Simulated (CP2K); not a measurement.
# Inner-shell spectrum of 5-formylpyrimidine, part 2 of 2

Aim: the absorption lines of gas-phase 5-formylpyrimidine (C K edge), atom by atom, and how they depend on functional, basis and the core-level correction.

CP2K 2026.2; core excitations of 5-formylpyrimidine by linear-response TDDFT with core-valence separation.

So far. Step 2 (Relaxing the start structure): The optimisation converged. Bond lengths (Å): O1–C2 1.224, C2–C3 1.476, C3–C4 1.398, C3–C8 1.404, C4–N5 1.341, N5–C6 1.344, C6–N7 1.351, N7–C8 1.337, C–H 1.092 to 1.117.

## Step 4: GW2X correction, C K edge

Level of this step: core excitations by linear-response TDDFT with core-valence separation, all-electron GAPW, PBEh(45%), GW2X correction of the core level (CP2K).

Changed: GW2X switched on. The orbitals of the earlier run with this functional and basis are copied in, so most of the SCF is skipped.

Contents of run.inp:

```
&GLOBAL
  PROJECT mol
  RUN_TYPE ENERGY
  PRINT_LEVEL LOW
  PREFERRED_DIAG_LIBRARY SCALAPACK
&END GLOBAL
&FORCE_EVAL
  &DFT
    BASIS_SET_FILE_NAME EMSL_BASIS_SETS
    POTENTIAL_FILE_NAME POTENTIAL
    AUTO_BASIS RI_XAS MEDIUM
    CHARGE 0
    &MGRID
      CUTOFF 300
      REL_CUTOFF 50
      NGRIDS 5
    &END MGRID
    &QS
      METHOD GAPW
    &END QS
    &POISSON
      PERIODIC NONE
      PSOLVER WAVELET
    &END POISSON
    &SCF
      SCF_GUESS RESTART
      EPS_SCF 1.0E-07
      MAX_SCF 60
    &END SCF
    &XC
      &XC_FUNCTIONAL
        &HYB_GGA_XC_PBEH
          _BETA 0.45
        &END HYB_GGA_XC_PBEH
      &END XC_FUNCTIONAL
      &HF
        FRACTION 0.45
        &MEMORY
          MAX_MEMORY 4800
        &END MEMORY
      &END HF
    &END XC
    &XAS_TDP
      &DONOR_STATES
        DEFINE_EXCITED BY_INDEX
        ATOM_LIST 2 3 4 6
        STATE_TYPES 1s 1s 1s 1s
        N_SEARCH 8
        LOCALIZE
      &END DONOR_STATES
      TAMM_DANCOFF T
      N_EXCITED 30
      GRID C 150 200
      &KERNEL
        RI_REGION 3
        &XC_FUNCTIONAL
          &HYB_GGA_XC_PBEH
            _BETA 0.45
          &END HYB_GGA_XC_PBEH
        &END XC_FUNCTIONAL
        &EXACT_EXCHANGE
          FRACTION 0.45
        &END EXACT_EXCHANGE
      &END KERNEL
      &GW2X
      &END GW2X
    &END XAS_TDP
    &LOCALIZE
    &END LOCALIZE
  &END DFT
  &SUBSYS
    &CELL
      ABC 14 14 14
      PERIODIC NONE
    &END CELL
    &TOPOLOGY
      &CENTER_COORDINATES
      &END CENTER_COORDINATES
    &END TOPOLOGY
    &COORD
      O     2.655425   -1.096955   -0.449872
      C     2.024882   -0.056465   -0.316106
      C     0.567624   -0.013396   -0.088624
      C    -0.116079    1.194982    0.070826
      N    -1.439878    1.249704    0.278500
      C    -2.064920    0.060324    0.324319
      N    -1.519182   -1.167258    0.186148
      C    -0.199051   -1.187920   -0.021806
      H     2.535161    0.936582   -0.363098
      H     0.416749    2.150764    0.030137
      H    -3.144068    0.089996    0.493058
      H     0.283336   -2.160355   -0.143480
    &END COORD
    &KIND O
      BASIS_SET aug-cc-pVDZ
      POTENTIAL ALL
    &END KIND
    &KIND C
      BASIS_SET aug-cc-pVDZ
      POTENTIAL ALL
    &END KIND
    &KIND N
      BASIS_SET aug-cc-pVDZ
      POTENTIAL ALL
    &END KIND
    &KIND H
      BASIS_SET aug-cc-pVDZ
      POTENTIAL ALL
    &END KIND
  &END SUBSYS
&END FORCE_EVAL
```

The run is started by

```sh
> OMP_NUM_THREADS=2 cp2k.psmp -i run.inp -o run.out
```

Numbers of over 12 decimals in the logs are rounded to 6 here.

The program printed:

```text
 [... SCF ...]
 Total energy:                                              -377.279905
 [...]
  # Start of calculations for donor state of type 1s for atom   3 of kind C
    The following localized MO(s) have been associated with the donor state(s)
    based on the overlap with the components of a minimal STO basis:
                                             Spin   MO index     overlap(sum)
                                                1          8          0.98446
    The next best overlap for spin 1 is 0.00000 for MO with index    1
    Mulliken population analysis retricted to the associated MO(s) yields:
                                                  Spin  MO index     charge
                                                     1         8      0.983
    - GW2X correction for donor MO with spin  1 and MO index    8:
                             iteration                convergence (eV)
                                     1                       11.490892
                                     2                        2.068477
                                     3                        0.026608
                                     4                        0.000004
      Final GW2X shift for this donor MO (eV):   5.522462
    Calculations done:
    First singlet XAS excitation energy (eV):                286.668417
    Ionization potentials for XPS (GW2X):                    292.748074
  # Start of calculations for donor state of type 1s for atom   4 of kind C
    The following localized MO(s) have been associated with the donor state(s)
    based on the overlap with the components of a minimal STO basis:
                                             Spin   MO index     overlap(sum)
                                                1          6          0.98016
    The next best overlap for spin 1 is 0.00000 for MO with index    1
    Mulliken population analysis retricted to the associated MO(s) yields:
                                                  Spin  MO index     charge
                                                     1         6      0.979
    - GW2X correction for donor MO with spin  1 and MO index    6:
                             iteration                convergence (eV)
[...]
Final GW2X shift for this donor MO (eV):   5.915827
    Calculations done:
    First singlet XAS excitation energy (eV):                287.254391
    Ionization potentials for XPS (GW2X):                    294.256192
  # Computing the RI 3-center Exchange integrals for batch    2(/   2) of 2 atoms of kind: C
  # Start of calculations for donor state of type 1s for atom   2 of kind C
    The following localized MO(s) have been associated with the donor state(s)
    based on the overlap with the components of a minimal STO basis:
                                             Spin   MO index     overlap(sum)
                                                1          4          0.99238
    The next best overlap for spin 1 is 0.00000 for MO with index    1
    Mulliken population analysis retricted to the associated MO(s) yields:
                                                  Spin  MO index     charge
                                                     1         4      0.992
    - GW2X correction for donor MO with spin  1 and MO index    4:
                             iteration                convergence (eV)
[...]
Final GW2X shift for this donor MO (eV):   6.698575
    Calculations done:
    First singlet XAS excitation energy (eV):                288.211042
    Ionization potentials for XPS (GW2X):                    295.874123
  # Start of calculations for donor state of type 1s for atom   6 of kind C
    The following localized MO(s) have been associated with the donor state(s)
    based on the overlap with the components of a minimal STO basis:
                                             Spin   MO index     overlap(sum)
                                                1          5          1.00014
    The next best overlap for spin 1 is 0.00000 for MO with index    1
    Mulliken population analysis retricted to the associated MO(s) yields:
                                                  Spin  MO index     charge
                                                     1         5      1.001
    - GW2X correction for donor MO with spin  1 and MO index    5:
                             iteration                convergence (eV)
[...]
3                        0.030343
                                     4                        0.000005
      Final GW2X shift for this donor MO (eV):   5.681020
    Calculations done:
    First singlet XAS excitation energy (eV):                287.361726
    Ionization potentials for XPS (GW2X):                    294.368092
  !===========================================================================!
  !     End of TDDFPT driven X-rays absorption spectroscopy calculations      !
  !===========================================================================!
 ENERGY| Total FORCE_EVAL ( QS ) energy [hartree]           -375.445121
```

It took 43 s on 2 threads of Arm Neoverse V2, shared host; peak memory 3 GiB.

The closing ENERGY line (-375.445 Ha) differs from the SCF total energy (-377.280 Ha); it is printed after the GW2X step and isn't used here.

Against PBEh(45%) in aug-cc-pVDZ, the leading lines move by +6.70 eV (C2, to 288.21), +5.52 eV (C3, to 286.67), +5.91 eV (C4, to 287.25) and +5.68 eV (C6, to 287.36).

```
atom  GW2X shift (eV)  core ionisation energy (eV)  leading line (eV)  term value (eV)
  C2             6.70                       295.87             288.21             7.66
  C3             5.52                       292.75             286.67             6.08
  C4             5.92                       294.26             287.25             7.01
  C6             5.68                       294.37             287.36             7.01
```

## Step 5: Another basis, C K edge

Changed: basis from aug-cc-pVDZ to 6-311G**.

Contents of run.inp:

```
&GLOBAL
  PROJECT mol
  RUN_TYPE ENERGY
  PRINT_LEVEL LOW
  PREFERRED_DIAG_LIBRARY SCALAPACK
&END GLOBAL
&FORCE_EVAL
  &DFT
    BASIS_SET_FILE_NAME EMSL_BASIS_SETS
    POTENTIAL_FILE_NAME POTENTIAL
    AUTO_BASIS RI_XAS MEDIUM
    CHARGE 0
    &MGRID
      CUTOFF 300
      REL_CUTOFF 50
      NGRIDS 5
    &END MGRID
    &QS
      METHOD GAPW
    &END QS
    &POISSON
      PERIODIC NONE
      PSOLVER WAVELET
    &END POISSON
    &SCF
      SCF_GUESS ATOMIC
      EPS_SCF 1.0E-07
      MAX_SCF 60
    &END SCF
    &XC
      &XC_FUNCTIONAL
        &HYB_GGA_XC_PBEH
          _BETA 0.45
        &END HYB_GGA_XC_PBEH
      &END XC_FUNCTIONAL
      &HF
        FRACTION 0.45
        &MEMORY
          MAX_MEMORY 4800
        &END MEMORY
      &END HF
    &END XC
    &XAS_TDP
      &DONOR_STATES
        DEFINE_EXCITED BY_INDEX
        ATOM_LIST 2 3 4 6
        STATE_TYPES 1s 1s 1s 1s
        N_SEARCH 8
        LOCALIZE
      &END DONOR_STATES
      TAMM_DANCOFF T
      N_EXCITED 30
      GRID C 150 200
      &KERNEL
        RI_REGION 3
        &XC_FUNCTIONAL
          &HYB_GGA_XC_PBEH
            _BETA 0.45
          &END HYB_GGA_XC_PBEH
        &END XC_FUNCTIONAL
        &EXACT_EXCHANGE
          FRACTION 0.45
        &END EXACT_EXCHANGE
      &END KERNEL
    &END XAS_TDP
    &LOCALIZE
    &END LOCALIZE
  &END DFT
  &SUBSYS
    &CELL
      ABC 14 14 14
      PERIODIC NONE
    &END CELL
    &TOPOLOGY
      &CENTER_COORDINATES
      &END CENTER_COORDINATES
    &END TOPOLOGY
    &COORD
      O     2.655425   -1.096955   -0.449872
      C     2.024882   -0.056465   -0.316106
      C     0.567624   -0.013396   -0.088624
      C    -0.116079    1.194982    0.070826
      N    -1.439878    1.249704    0.278500
      C    -2.064920    0.060324    0.324319
      N    -1.519182   -1.167258    0.186148
      C    -0.199051   -1.187920   -0.021806
      H     2.535161    0.936582   -0.363098
      H     0.416749    2.150764    0.030137
      H    -3.144068    0.089996    0.493058
      H     0.283336   -2.160355   -0.143480
    &END COORD
    &KIND O
      BASIS_SET 6-311G**
      POTENTIAL ALL
    &END KIND
    &KIND C
      BASIS_SET 6-311G**
      POTENTIAL ALL
    &END KIND
    &KIND N
      BASIS_SET 6-311G**
      POTENTIAL ALL
    &END KIND
    &KIND H
      BASIS_SET 6-311G**
      POTENTIAL ALL
    &END KIND
  &END SUBSYS
&END FORCE_EVAL
```

The program printed:

```text
 [... SCF ...]
 Total energy:                                              -377.310767
 [...]
  # Start of calculations for donor state of type 1s for atom   3 of kind C
    The following localized MO(s) have been associated with the donor state(s)
    based on the overlap with the components of a minimal STO basis:
                                             Spin   MO index     overlap(sum)
                                                1          8          0.99910
[...]
Mulliken population analysis retricted to the associated MO(s) yields:
                                                  Spin  MO index     charge
                                                     1         5      1.001
    Calculations done:
    First singlet XAS excitation energy (eV):                281.447841
  !===========================================================================!
  !     End of TDDFPT driven X-rays absorption spectroscopy calculations      !
  !===========================================================================!
 ENERGY| Total FORCE_EVAL ( QS ) energy [hartree]           -377.310767
```

Run time: 61 s. Hardware: 2 threads; peak memory 1.8 GiB; 98 s of CPU time.

Against PBEh(45%) in aug-cc-pVDZ, the leading lines move by -0.24 eV (C2, to 281.27), -0.25 eV (C3, to 280.90), -0.25 eV (C4, to 281.09) and -0.23 eV (C6, to 281.45).

```
                     atom  energy (eV)  states  strength, one atom
C2 (bonded to C, O and H)       281.27       1              0.0626
                                286.25       1              0.0109
                                287.09       1              0.0293
                                289.23       1              0.0080
       C3 (bonded to 3 C)       280.90       1              0.0308
                                283.93       1              0.0232
                                286.79       1              0.0142
                                287.50       1              0.0165
C4 (bonded to C, N and H)       281.09       1              0.0619
                                286.34       1              0.0252
                                286.35       1              0.0017
                                288.31       1              0.0067
 C6 (bonded to 2 N and H)       281.45       1              0.0620
                                286.49       1              0.0061
                                287.16       1              0.0286
                                288.85       1              0.0041
```

## Step 6: A changed run, C K edge

In this try the input is made faulty on purpose, to show what that does.

Contents of run.inp:

```
&GLOBAL
  PROJECT mol
  RUN_TYPE ENERGY
  PRINT_LEVEL LOW
  PREFERRED_DIAG_LIBRARY SCALAPACK
&END GLOBAL
&FORCE_EVAL
  &DFT
    BASIS_SET_FILE_NAME EMSL_BASIS_SETS
    POTENTIAL_FILE_NAME POTENTIAL
    AUTO_BASIS RI_XAS MEDIUM
    CHARGE 0
    &MGRID
      CUTOFF 300
      REL_CUTOFF 50
      NGRIDS 5
    &END MGRID
    &QS
      METHOD GAPW
    &END QS
    &POISSON
      PERIODIC NONE
      PSOLVER WAVELET
    &END POISSON
    &SCF
      SCF_GUESS RESTART
      EPS_SCF 1.0E-07
      MAX_SCF 60
    &END SCF
    &XC
      &XC_FUNCTIONAL
        &HYB_GGA_XC_PBEH
          _BETA 0.45
        &END HYB_GGA_XC_PBEH
      &END XC_FUNCTIONAL
      &HF
        FRACTION 0.45
        &MEMORY
          MAX_MEMORY 4800
        &END MEMORY
      &END HF
    &END XC
    &XAS_TDP
      &DONOR_STATES
        DEFINE_EXCITED BY_INDEX
        ATOM_LIST 2 3 4 6
        STATE_TYPES 1s 1s 1s 1s
        N_SEARCH 8
      &END DONOR_STATES
      TAMM_DANCOFF T
      N_EXCITED 30
      GRID C 150 200
      &KERNEL
        RI_REGION 3
        &XC_FUNCTIONAL
          &HYB_GGA_XC_PBEH
            _BETA 0.45
          &END HYB_GGA_XC_PBEH
        &END XC_FUNCTIONAL
        &EXACT_EXCHANGE
          FRACTION 0.45
        &END EXACT_EXCHANGE
      &END KERNEL
    &END XAS_TDP
  &END DFT
  &SUBSYS
    &CELL
      ABC 14 14 14
      PERIODIC NONE
    &END CELL
    &TOPOLOGY
      &CENTER_COORDINATES
      &END CENTER_COORDINATES
    &END TOPOLOGY
    &COORD
      O     2.655425   -1.096955   -0.449872
      C     2.024882   -0.056465   -0.316106
      C     0.567624   -0.013396   -0.088624
      C    -0.116079    1.194982    0.070826
      N    -1.439878    1.249704    0.278500
      C    -2.064920    0.060324    0.324319
      N    -1.519182   -1.167258    0.186148
      C    -0.199051   -1.187920   -0.021806
      H     2.535161    0.936582   -0.363098
      H     0.416749    2.150764    0.030137
      H    -3.144068    0.089996    0.493058
      H     0.283336   -2.160355   -0.143480
    &END COORD
    &KIND O
      BASIS_SET aug-cc-pVDZ
      POTENTIAL ALL
    &END KIND
    &KIND C
      BASIS_SET aug-cc-pVDZ
      POTENTIAL ALL
    &END KIND
    &KIND N
      BASIS_SET aug-cc-pVDZ
      POTENTIAL ALL
    &END KIND
    &KIND H
      BASIS_SET aug-cc-pVDZ
      POTENTIAL ALL
    &END KIND
  &END SUBSYS
&END FORCE_EVAL
```

The program printed:

```text
 [... SCF ...]
 Total energy:                                              -377.279905
 [...]
  # Start of calculations for donor state of type 1s for atom   3 of kind C
    The following canonical MO(s) have been associated with the donor state(s)
    based on the overlap with the components of a minimal STO basis:
                                             Spin   MO index     overlap(sum)
                                                1          8          0.98425
[...]
Mulliken population analysis retricted to the associated MO(s) yields:
                                                  Spin  MO index     charge
                                                     1         5      1.001
    Calculations done:
    First singlet XAS excitation energy (eV):                281.680702
  !===========================================================================!
  !     End of TDDFPT driven X-rays absorption spectroscopy calculations      !
  !===========================================================================!
 ENERGY| Total FORCE_EVAL ( QS ) energy [hartree]           -377.279905
```

The job ended after 40 s (2 threads; peak memory 2.7 GiB; 71 s of CPU time).

The input has a fault: the core orbitals of equivalent atoms are not localised. Against PBEh(45%) in aug-cc-pVDZ, the leading lines stay where they were.

The donor orbital has only 98 % of its charge on the excited atom.

```
                     atom  energy (eV)  states  strength, one atom
C2 (bonded to C, O and H)       281.51       1              0.0613
                                286.52       1              0.0095
                                286.88       1              0.0177
                                287.92       1              0.0020
       C3 (bonded to 3 C)       281.15       1              0.0298
                                283.98       1              0.0230
                                286.46       1              0.0022
                                286.50       1              0.0018
C4 (bonded to C, N and H)       281.34       1              0.0601
                                286.08       1              0.0150
                                287.14       1              0.0035
                                287.52       1              0.0017
 C6 (bonded to 2 N and H)       281.68       1              0.0606
                                286.63       1              0.0058
                                286.64       1              0.0138
                                287.50       1              0.0034
```

## Step 7: The C K edge level by level

```
           level  exact exchange (%)  C2 (eV)  C3 (eV)  C4 (eV)  C6 (eV)
       PBEh(45%)                  45   281.51   281.15   281.34   281.68
PBEh(45%) + GW2X                  45   288.21   286.67   287.25   287.36
```

Leading lines.

## Step 8: Summary of results

| Item | Value |
| --- | --- |
| C 1s ionisation energy, PBEh(45%) + GW2X | C2 295.87, C3 292.75, C4 294.26 and C6 294.37 eV |
| C K edge, leading lines, PBEh(45%) + GW2X | C2 288.21 eV, C3 286.67 eV, C4 287.25 eV and C6 287.36 eV |

**Reading.** At PBEh(45%) + GW2X the leading lines run from C3 (bonded to 3 C) to C2 (bonded to C, O and H) over 1.54 eV. Not shown: BHandHLYP at the C K edge, which gave a spurious low root or one that runs against the share of exact exchange. Lines are vertical, at one geometry, with no vibrational structure. GW2X ionisation energies and lines can be off by 1 to 2 eV either way, and a good line position may hide errors that cancel. Atoms with the same bonds but other surroundings in this conformer are left out. These values hold no scalar relativity, about 0.1 eV for C 1s. Rydberg lines, and the discretised continuum above threshold, depend on the basis and the box.

[Banner, clock and machine lines of the logs are left out without a mark of their own.]

[Logs are printed without paths, hosts, clocks, repeated set-up lines and the standing remarks that a program may print on its own settings, such as how far it seeks lower states.]

[Hosts, paths, dates, database ids (printed as entryN), source tags and the programs' standing remarks are cut or masked in the printed files.]
